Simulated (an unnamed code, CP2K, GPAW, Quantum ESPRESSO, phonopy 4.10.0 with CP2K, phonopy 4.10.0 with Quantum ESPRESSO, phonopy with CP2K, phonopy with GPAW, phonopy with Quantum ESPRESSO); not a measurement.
# Rb3HS (Pm-3m): modes at Γ in several programs, part 3 of 3

Is this structure of Rb3HS (Pm-3m) stable at the zone centre, and do the programs agree?

unnamed code; DFT LDA, scalar-relativistic, plane waves, PAW (first level; the others are named where they enter).

So far, highest optical zone-centre mode (no LO-TO term) (cm⁻¹): step 6 (linear response in the unnamed code, LDA) 200; step 8 (force constants by phonopy, GPAW LDA) 202.

The structure was built from a prototype and need not be the compound's stable phase.

## Step 11: From forces to phonons, Quantum ESPRESSO LDA

Level of this step: DFT LDA, scalar-relativistic, plane waves, PseudoDojo norm-conserving pseudopotentials (phonopy 4.10.0 with Quantum ESPRESSO).

File phonons.py:

```python
import numpy as np
import phonopy

ph = phonopy.load('phonopy_disp.yaml', produce_fc=False, is_nac=False)
f = np.load('forces.npy')
ph.forces = f - f.mean(axis=1, keepdims=True)
ph.produce_force_constants()
ph.symmetrize_force_constants()
ph.run_qpoints([[0, 0, 0]])
print('THz', np.round(ph.qpoints.frequencies[0], 3))
ph.set_irreps([0, 0, 0], degeneracy_tolerance=0.05)
ph.show_irreps()
```

Started as:

```console
> python phonons.py
```

What it wrote:

```text
THz [-7.263 -7.263 -7.263 -0.826 -0.826 -0.826  0.     0.     0.     2.527
  2.527  2.527  6.011  6.011  6.011]

-------------------------------
  Irreducible representations
-------------------------------
q-point: [0. 0. 0.]
Point group: m-3m
Point group at q-point: m-3m

Original rotation matrices:

     1         2         3         4         5         6
 --------  --------  --------  --------  --------  --------
  1  0  0  -1  0  0   0 -1  0   0  1  0  -1  0  0   1  0  0
  0  1  0   0 -1  0   1  0  0  -1  0  0   0 -1  0   0  1  0
  0  0  1   0  0 -1   0  0  1   0  0 -1   0  0  1   0  0 -1

     7         8         9        10        11        12
 --------  --------  --------  --------  --------  --------
  0  1  0   0 -1  0   1  0  0  -1  0  0   0 -1  0   0  1  0
 -1  0  0   1  0  0   0 -1  0   0  1  0  -1  0  0   1  0  0
  0  0  1   0  0 -1   0  0 -1   0  0  1   0  0 -1   0  0  1

    13        14        15        16        17        18
 --------  --------  --------  --------  --------  --------
 -1  0  0   1  0  0   0  1  0   0 -1  0   0  0  1   0  0 -1
  0  1  0   0 -1  0   1  0  0  -1  0  0   1  0  0  -1  0  0
  0  0 -1   0  0  1   0  0 -1   0  0  1   0  1  0   0 -1  0

    19        20        21        22        23        24
 --------  --------  --------  --------  --------  --------
  0  0  1   0  0 -1   0  0  1   0  0 -1   0  0  1   0  0 -1
  0 -1  0   0  1  0  -1  0  0   1  0  0   0  1  0   0 -1  0
  1  0  0  -1  0  0   0 -1  0   0  1  0  -1  0  0   1  0  0

    25        26        27        28        29        30
 --------  --------  --------  --------  --------  --------
  0  0 -1   0  0  1   0  0 -1   0  0  1   0  0 -1   0  0  1
  1  0  0  -1  0  0   0 -1  0   0  1  0  -1  0  0   1  0  0
  0 -1  0   0  1  0  -1  0  0   1  0  0   0  1  0   0 -1  0

    31        32        33        34        35        36
 --------  --------  --------  --------  --------  --------
  0  0 -1   0  0  1   0  1  0   0 -1  0   1  0  0  -1  0  0
[...]
37        38        39        40        41        42
 --------  --------  --------  --------  --------  --------
[...]
43        44        45        46        47        48
 --------  --------  --------  --------  --------  --------
[...]
Transformation matrix:

 1.000  0.000  0.000
 0.000  1.000  0.000
 0.000  0.000  1.000

Rotation matrices after transformation matrix:

     E         i        C4        S4       C4^2       sgh
 --------  --------  --------  --------  --------  --------
[...]
C4        S4       C4^2       sgh       C2        sgd
 --------  --------  --------  --------  --------  --------
[...]
C4^2       sgh       C2        sgd       C3        S6
 --------  --------  --------  --------  --------  --------
[...]
C2        sgd       C3        S6        C4        S4
 --------  --------  --------  --------  --------  --------
[...]
C3        S6        C2        sgd       C3        S6
 --------  --------  --------  --------  --------  --------
[...]
C4        S4        C3        S6        C4        S4
 --------  --------  --------  --------  --------  --------
[...]
0  1  0   0 -1  0   0  0  1   0  0 -1   0  0  1   0  0 -1
  1  0  0  -1  0  0   1  0  0  -1  0  0   0 -1  0   0  1  0

    C3        S6        C2        sgd       C3        S6
 --------  --------  --------  --------  --------  --------
  0 -1  0   0  1  0  -1  0  0   1  0  0   0 -1  0   0  1  0
  0  0  1   0  0 -1   0  0  1   0  0 -1   0  0 -1   0  0  1
 -1  0  0   1  0  0   0  1  0   0 -1  0   1  0  0  -1  0  0

    C2        sgd       C3        S6        C4        S4
 --------  --------  --------  --------  --------  --------
 -1  0  0   1  0  0   0  1  0   0 -1  0   1  0  0  -1  0  0
  0  0 -1   0  0  1   0  0 -1   0  0  1   0  0 -1   0  0  1
  0 -1  0   0  1  0  -1  0  0   1  0  0   0  1  0   0 -1  0

Character table:

  1 (  -7.263): T1u
    ( 3,   0.0) ( 3, 180.0) ( 1,   0.0) ( 1, 180.0) ( 1, 180.0) ( 1,   0.0)
    ( 1,   0.0) ( 1, 180.0) ( 1, 180.0) ( 1,   0.0) ( 1, 180.0) ( 1,   0.0)
    ( 1, 180.0) ( 1,   0.0) ( 1, 180.0) ( 1,   0.0) ( 0,   0.0) ( 0,   0.0)
    ( 1, 180.0) ( 1,   0.0) ( 0,   0.0) ( 0,   0.0) ( 1,   0.0) ( 1, 180.0)
    ( 0,   0.0) ( 0,   0.0) ( 1, 180.0) ( 1,   0.0) ( 0,   0.0) ( 0,   0.0)
    ( 1,   0.0) ( 1, 180.0) ( 0,   0.0) ( 0,   0.0) ( 1,   0.0) ( 1, 180.0)
    ( 0,   0.0) ( 0,   0.0) ( 1, 180.0) ( 1,   0.0) ( 0,   0.0) ( 0,   0.0)
    ( 1, 180.0) ( 1,   0.0) ( 0,   0.0) ( 0,   0.0) ( 1,   0.0) ( 1, 180.0)

  4 (  -0.826): T2u
    ( 3,   0.0) ( 3, 180.0) ( 1, 180.0) ( 1,   0.0) ( 1, 180.0) ( 1,   0.0)
    ( 1, 180.0) ( 1,   0.0) ( 1, 180.0) ( 1,   0.0) ( 1,   0.0) ( 1, 180.0)
    ( 1, 180.0) ( 1,   0.0) ( 1,   0.0) ( 1, 180.0) ( 0,   0.0) ( 0,   0.0)
    ( 1,   0.0) ( 1, 180.0) ( 0,   0.0) ( 0,   0.0) ( 1, 180.0) ( 1,   0.0)
    ( 0,   0.0) ( 0,   0.0) ( 1,   0.0) ( 1, 180.0) ( 0,   0.0) ( 0,   0.0)
    ( 1, 180.0) ( 1,   0.0) ( 0,   0.0) ( 0,   0.0) ( 1, 180.0) ( 1,   0.0)
    ( 0,   0.0) ( 0,   0.0) ( 1,   0.0) ( 1, 180.0) ( 0,   0.0) ( 0,   0.0)
    ( 1,   0.0) ( 1, 180.0) ( 0,   0.0) ( 0,   0.0) ( 1, 180.0) ( 1,   0.0)

  7 (  -0.000): T1u
[...]
10 (   2.527): T1u
[...]
13 (   6.011): T1u
    ( 3,   0.0) ( 3, 180.0) ( 1,   0.0) ( 1, 180.0) ( 1, 180.0) ( 1,   0.0)
    ( 1,   0.0) ( 1, 180.0) ( 1, 180.0) ( 1,   0.0) ( 1, 180.0) ( 1,   0.0)
    ( 1, 180.0) ( 1,   0.0) ( 1, 180.0) ( 1,   0.0) ( 0,   0.0) ( 0,   0.0)
    ( 1, 180.0) ( 1,   0.0) ( 0,   0.0) ( 0,   0.0) ( 1,   0.0) ( 1, 180.0)
    ( 0,   0.0) ( 0,   0.0) ( 1, 180.0) ( 1,   0.0) ( 0,   0.0) ( 0,   0.0)
    ( 1,   0.0) ( 1, 180.0) ( 0,   0.0) ( 0,   0.0) ( 1,   0.0) ( 1, 180.0)
    ( 0,   0.0) ( 0,   0.0) ( 1, 180.0) ( 1,   0.0) ( 0,   0.0) ( 0,   0.0)
    ( 1, 180.0) ( 1,   0.0) ( 0,   0.0) ( 0,   0.0) ( 1,   0.0) ( 1, 180.0)
```

Worked out from the results:

```
highest optical zone-centre mode (no LO-TO term) : 200.5 cm⁻¹
lowest optical zone-centre mode                  : -242.3 cm⁻¹
```

No LO-TO term; unit eigenvectors of the mass-weighted matrix. The modes at Γ (shares of kinetic energy by element, %) (negative means imaginary):

| mode | frequency (cm⁻¹) | symmetry | H % | S % | Rb % |
| --- | --- | --- | --- | --- | --- |
| 1 | -242.3 | T1u | 92 | 2 | 6 |
| 2 | -242.3 | T1u | 92 | 2 | 6 |
| 3 | -242.3 | T1u | 92 | 2 | 6 |
| 4 | -27.6 | T2u | 0 | 0 | 100 |
| 5 | -27.6 | T2u | 0 | 0 | 100 |
| 6 | -27.6 | T2u | 0 | 0 | 100 |
| 7 | 0.0 | T1u | 0 | 11 | 89 |
| 8 | 0.0 | T1u | 0 | 11 | 89 |
| 9 | 0.0 | T1u | 0 | 11 | 89 |
| 10 | 84.3 | T1u | 7 | 16 | 77 |
| 11 | 84.3 | T1u | 7 | 16 | 77 |
| 12 | 84.3 | T1u | 7 | 16 | 77 |
| 13 | 200.5 | T1u | 0 | 71 | 29 |
| 14 | 200.5 | T1u | 0 | 71 | 29 |
| 15 | 200.5 | T1u | 0 | 71 | 29 |

The highest optical mode goes from 200.3 cm⁻¹ in the first level to 200.5 cm⁻¹ in the same cell.

## Step 12: Side by side: unnamed-code LDA and Quantum ESPRESSO LDA PseudoDojo 62

Modes are paired by rank here, not by symmetry.

Numbers from this step:

```
root-mean-square difference : 0.14 cm⁻¹
largest difference          : 0.22 cm⁻¹
```

Mode numbers are those of the first run; the acoustic modes at Γ are left out. Frequencies side by side, by row:

| q (reciprocal lattice) | mode | unnamed-code LDA (cm⁻¹) | Quantum ESPRESSO LDA PseudoDojo 62 (cm⁻¹) |
| --- | --- | --- | --- |
| 0 0 0 | 1 | -242.1 | -242.3 |
| 0 0 0 | 2 | -242.1 | -242.3 |
| 0 0 0 | 3 | -242.1 | -242.3 |
| 0 0 0 | 4 | -27.46 | -27.55 |
| 0 0 0 | 5 | -27.46 | -27.55 |
| 0 0 0 | 6 | -27.46 | -27.55 |
| 0 0 0 | 10 | 84.39 | 84.3 |
| 0 0 0 | 11 | 84.39 | 84.3 |
| 0 0 0 | 12 | 84.39 | 84.3 |
| 0 0 0 | 13 | 200.3 | 200.5 |
| 0 0 0 | 14 | 200.3 | 200.5 |
| 0 0 0 | 15 | 200.3 | 200.5 |

The largest difference on the solved modes is 0.22 cm⁻¹, 0.091 % of the first level's largest frequency in size.

## Step 13: Displaced cells, CP2K GFN1-xTB

Extended tight binding keeps a minimal basis and fitted matrix elements, to save cost against DFT; its parameters were fitted to molecules.

This step: GFN1-xTB tight binding, periodic (CP2K 2026.2).

File forces.py:

```python
import os
import numpy as np
from ase.io import read, write
from ase.calculators.cp2k import CP2K
from glob import glob

INP = '''&FORCE_EVAL
 &DFT
  &QS
   METHOD xTB
   EPS_DEFAULT 1E-12
   &XTB
    GFN_TYPE 1
    DO_EWALD T
    CHECK_ATOMIC_CHARGES F
   &END
  &END
  &POISSON
   &EWALD
    EWALD_TYPE SPME
    ALPHA 1.0
    GMAX 75
   &END
  &END
  &KPOINTS
   SCHEME MONKHORST-PACK 4 4 4
   GAMMA_CENTERED T
  &END
  &SCF
   EPS_SCF 1E-6
   SCF_GUESS ATOMIC
   ADDED_MOS 10
   &DIAGONALIZATION
   &END
   &MIXING
    METHOD BROYDEN_MIXING
    ALPHA 0.2
    NBUFFER 10
   &END
   &SMEAR
    METHOD FERMI_DIRAC
    ELECTRONIC_TEMPERATURE 300
   &END
  &END
 &END
&END'''

def calculator(label):
    return CP2K(command='mpirun -n 2 cp2k.psmp -s', label=label, xc=None, basis_set=None, basis_set_file=None, potential_file=None,
                pseudo_potential=None, cutoff=None, max_scf=200, poisson_solver=None, stress_tensor=False, print_level='MEDIUM', inp=INP)

forces = []
for name in sorted(glob('POSCAR-*')):
    atoms = read(name, format='vasp')
    atoms.calc = calculator(name.replace('POSCAR', 'disp'))
    forces.append(atoms.get_forces())
    print(name, 'energy', round(atoms.get_potential_energy(), 6), 'eV  largest force', round(float(abs(forces[-1]).max()), 5), 'eV/A', flush=True)
    atoms.calc.close()
np.save('forces.npy', np.array(forces))
```

File POSCAR:

```
H  S  Rb
 1.0000000000000000
     6.1225112116484572   -0.0000000000000000   -0.0000000000000000
    -0.0000000000000000    6.1225112116484572    0.0000000000000000
    -0.0000000000000000    0.0000000000000000    6.1225112116484572
 H   S   Rb 
   1   1   3
Direct
 -0.0000000000000000 -0.0000000000000000  0.0000000000000000
  0.4999999999999999  0.4999999999999999  0.4999999999999999
  0.4999999999999999  0.4999999999999999 -0.0000000000000000
  0.4999999999999999  0.0000000000000000  0.4999999999999999
  0.0000000000000000  0.4999999999999999  0.4999999999999999
```

File displace.py:

```python
import phonopy
from phonopy.interface.calculator import read_crystal_structure, write_supercells_with_displacements

cell, info = read_crystal_structure('POSCAR', interface_mode='vasp')
ph = phonopy.Phonopy(cell, supercell_matrix=[1, 1, 1], primitive_matrix='P')
ph.generate_displacements(distance=0.03)
write_supercells_with_displacements('vasp', ph.supercell, ph.supercells_with_displacements)
ph.save('phonopy_disp.yaml')
print(len(ph.supercells_with_displacements), 'displaced supercells of', len(ph.supercell), 'atoms')
```

Started as:

```console
> python displace.py
> python forces.py
```

What it wrote:

```text
POSCAR-001 energy -142.099172 eV  largest force 0.01966 eV/A
POSCAR-002 energy -142.098202 eV  largest force 0.05866 eV/A
POSCAR-003 energy -142.098454 eV  largest force 0.05847 eV/A
```

The largest force components lie between 0.020 and 0.059 eV/Å.

## Step 14: From forces to phonons, CP2K GFN1-xTB

phonons.py is that of step 11.

Started as:

```console
> python phonons.py
```

What it wrote:

```text
THz [-12.622 -12.622 -12.622  -2.29   -2.29   -2.29    0.      0.      0.
   0.68    0.68    0.68    4.366   4.366   4.366]

-------------------------------
  Irreducible representations
-------------------------------
q-point: [0. 0. 0.]
Point group: m-3m
Point group at q-point: m-3m

Original rotation matrices:

     1         2         3         4         5         6
 --------  --------  --------  --------  --------  --------
  1  0  0  -1  0  0   0 -1  0   0  1  0  -1  0  0   1  0  0
  0  1  0   0 -1  0   1  0  0  -1  0  0   0 -1  0   0  1  0
  0  0  1   0  0 -1   0  0  1   0  0 -1   0  0  1   0  0 -1

     7         8         9        10        11        12
 --------  --------  --------  --------  --------  --------
[...]
13        14        15        16        17        18
 --------  --------  --------  --------  --------  --------
[...]
37        38        39        40        41        42
[...]
43        44        45        46        47        48
[...]
Transformation matrix:

 1.000  0.000  0.000
[...]
C2        sgd       C3        S6        C4        S4
[...]
C3        S6        C2        sgd       C3        S6
[...]
C4        S4        C3        S6        C4        S4
[...]
C3        S6        C2        sgd       C3        S6
 --------  --------  --------  --------  --------  --------
[...]
C2        sgd       C3        S6        C4        S4
 --------  --------  --------  --------  --------  --------
[...]
0  0 -1   0  0  1   0  0 -1   0  0  1   0  0 -1   0  0  1
  0 -1  0   0  1  0  -1  0  0   1  0  0   0  1  0   0 -1  0

Character table:

  1 ( -12.622): T1u
    ( 3,   0.0) ( 3, 180.0) ( 1,   0.0) ( 1, 180.0) ( 1, 180.0) ( 1,   0.0)
    ( 1,   0.0) ( 1, 180.0) ( 1, 180.0) ( 1,   0.0) ( 1, 180.0) ( 1,   0.0)
    ( 1, 180.0) ( 1,   0.0) ( 1, 180.0) ( 1,   0.0) ( 0,   0.0) ( 0,   0.0)
[...]
4 (  -2.290): T2u
[...]
7 (  -0.000): T1u
[...]
10 (   0.680): T1u
[...]
13 (   4.366): T1u
[...]
( 0,   0.0) ( 0,   0.0) ( 1, 180.0) ( 1,   0.0) ( 0,   0.0) ( 0,   0.0)
    ( 1, 180.0) ( 1,   0.0) ( 0,   0.0) ( 0,   0.0) ( 1,   0.0) ( 1, 180.0)
```

Numbers from this step:

* highest optical zone-centre mode (no LO-TO term): 145.6 cm⁻¹
* lowest optical zone-centre mode: -421.0 cm⁻¹

No LO-TO term; unit eigenvectors of the mass-weighted matrix. Modes at Γ, with each element's share of the kinetic energy (negative means imaginary):

| mode | frequency (cm⁻¹) | symmetry | H % | S % | Rb % |
| --- | --- | --- | --- | --- | --- |
| 1 | -421.0 | T1u | 100 | 0 | 0 |
| 2 | -421.0 | T1u | 100 | 0 | 0 |
| 3 | -421.0 | T1u | 100 | 0 | 0 |
| 4 | -76.4 | T2u | 0 | 0 | 100 |
| 5 | -76.4 | T2u | 0 | 0 | 100 |
| 6 | -76.4 | T2u | 0 | 0 | 100 |
| 7 | 0.0 | T1u | 0 | 11 | 89 |
| 8 | 0.0 | T1u | 0 | 11 | 89 |
| 9 | 0.0 | T1u | 0 | 11 | 89 |
| 10 | 22.7 | T1u | 0 | 31 | 69 |
| 11 | 22.7 | T1u | 0 | 31 | 69 |
| 12 | 22.7 | T1u | 0 | 31 | 69 |
| 13 | 145.6 | T1u | 0 | 58 | 42 |
| 14 | 145.6 | T1u | 0 | 58 | 42 |
| 15 | 145.6 | T1u | 0 | 58 | 42 |

Displacements in mode 3 (-421.0 cm⁻¹), the largest set to 1:
```
H1  1.00 0.00 0.00
S2  0.00 0.00 0.00
Rb3 0.00 0.00 0.00
Rb4 0.00 0.00 0.00
Rb5 0.00 0.00 0.00
```

Displacements in mode 10 (22.7 cm⁻¹), the largest set to 1:
```
H1  -0.23  0.00 -0.03
S2   1.00  0.00  0.14
Rb3 -0.49  0.00  0.09
Rb4 -0.49  0.00 -0.07
Rb5  0.60  0.00 -0.07
```

The highest optical mode goes from 200 cm⁻¹ in the first level to 146 cm⁻¹ in the same cell, which was relaxed with LDA and not with GFN1-xTB.

## Step 15: The two compared: unnamed-code LDA and CP2K GFN1-xTB

Numbers from this step:

| Quantity | Value |
| --- | --- |
| root-mean-square difference | 101.5 cm⁻¹ |
| largest difference | 178.9 cm⁻¹ |

Optical modes, paired by symmetry label. Frequencies side by side, by row:

| q (reciprocal lattice) | mode | unnamed-code LDA (cm⁻¹) | CP2K GFN1-xTB (cm⁻¹) |
| --- | --- | --- | --- |
| 0 0 0 | 1 | -242.1 | -421 |
| 0 0 0 | 2 | -242.1 | -421 |
| 0 0 0 | 3 | -242.1 | -421 |
| 0 0 0 | 4 | -27.5 | -76.4 |
| 0 0 0 | 5 | -27.5 | -76.4 |
| 0 0 0 | 6 | -27.5 | -76.4 |
| 0 0 0 | 10 | 84.4 | 22.7 |
| 0 0 0 | 11 | 84.4 | 22.7 |
| 0 0 0 | 12 | 84.4 | 22.7 |
| 0 0 0 | 13 | 200.3 | 145.6 |
| 0 0 0 | 14 | 200.3 | 145.6 |
| 0 0 0 | 15 | 200.3 | 145.6 |

The largest difference on the solved modes is 178.9 cm⁻¹, 74 % of the first level's largest frequency in size, on a mode that goes from 242i to 421i cm⁻¹.

## Step 16: All levels side by side

Results are set side by side.

Optical modes at the zone centre, no LO-TO term. Levels:

| level | volume (Å³/atom) | highest (cm⁻¹) | median (cm⁻¹) | lowest optical (cm⁻¹) | imaginary modes | CPU time (s) |
| --- | --- | --- | --- | --- | --- | --- |
| unnamed-code LDA | 45.9 | 200.3 | 28.5 | -242.1 | 6 | 154 |
| GPAW LDA 600 | 45.9 | 201.7 | 28.1 | -242.2 | 6 | – |
| Quantum ESPRESSO LDA PseudoDojo 62 | 45.9 | 200.5 | 28.4 | -242.3 | 6 | – |
| CP2K GFN1-xTB | 45.9 | 145.6 | -26.9 | -421 | 6 | – |

The highest mode spans 145.6 to 201.7 cm⁻¹ over the rows.

## Step 17: Summary of results

| Property | Result |
| --- | --- |
| space group after relaxation | Pm-3m |
| volume per atom | 45.9 Å³ |
| gap on the k-mesh | 1.83 eV |
| highest and lowest optical mode, unnamed-code LDA | 200 and -242 cm⁻¹ |
| highest and lowest optical mode, GPAW LDA 600 | 202 and -242 cm⁻¹ |
| highest and lowest optical mode, Quantum ESPRESSO LDA PseudoDojo 62 | 200 and -242 cm⁻¹ |
| highest and lowest optical mode, CP2K GFN1-xTB | 146 and -421 cm⁻¹ |
| highest optical zone-centre mode (no LO-TO term) (first level) | 200.3 cm⁻¹ |

What this shows: With unnamed-code LDA the optical modes of Rb3HS at the zone centre run from 242i to 200 cm⁻¹, so the structure is a saddle point at this level. Without the LO-TO term the highest polar mode is the transverse one. In the first level's cell, Quantum ESPRESSO LDA PseudoDojo 62 misses unnamed-code LDA by 0.058 %, and CP2K GFN1-xTB, the farthest of those kept, misses it by 42 % of its largest frequency in size (root mean square). Of the further levels GPAW LDA 600 and Quantum ESPRESSO LDA PseudoDojo 62 stand closest, 0.27 % apart by the same measure. Imaginary modes count as negative numbers here; near zero a small change of the force constants moves a frequency far, so these shares overstate differences in soft modes and another measure could rank the levels otherwise. Where modes are paired by rank, a crossing of modes can hide larger changes than these shares show. Run on this crystal but set aside and not shown: SIESTA LDA DZP (a grid too coarse for forces; it missed the first level by 11 % in the root mean square). Every level has imaginary modes at the zone centre, so this structure is a saddle point. No LO-TO term was added to the displaced-cell results, so polar modes near Γ lack their splitting. Fitted and semiempirical models are trusted only near the systems that they were fitted to. These are harmonic frequencies at zero temperature: anharmonic shifts and linewidths and thermal expansion are left out. The structure is a hypothetical one, built on a prototype.

[Host names and launcher messages were left out of these logs when they were recorded.]

[Logs are printed without paths, hosts, clocks, repeated set-up lines and the standing remarks that a program may print on its own settings, such as how far it seeks lower states.]

[Hosts, paths, dates, database ids (printed as entryN), source tags and the programs' standing remarks are cut or masked in the printed files.]

[This study's Quantum ESPRESSO runs used version 7.5.]
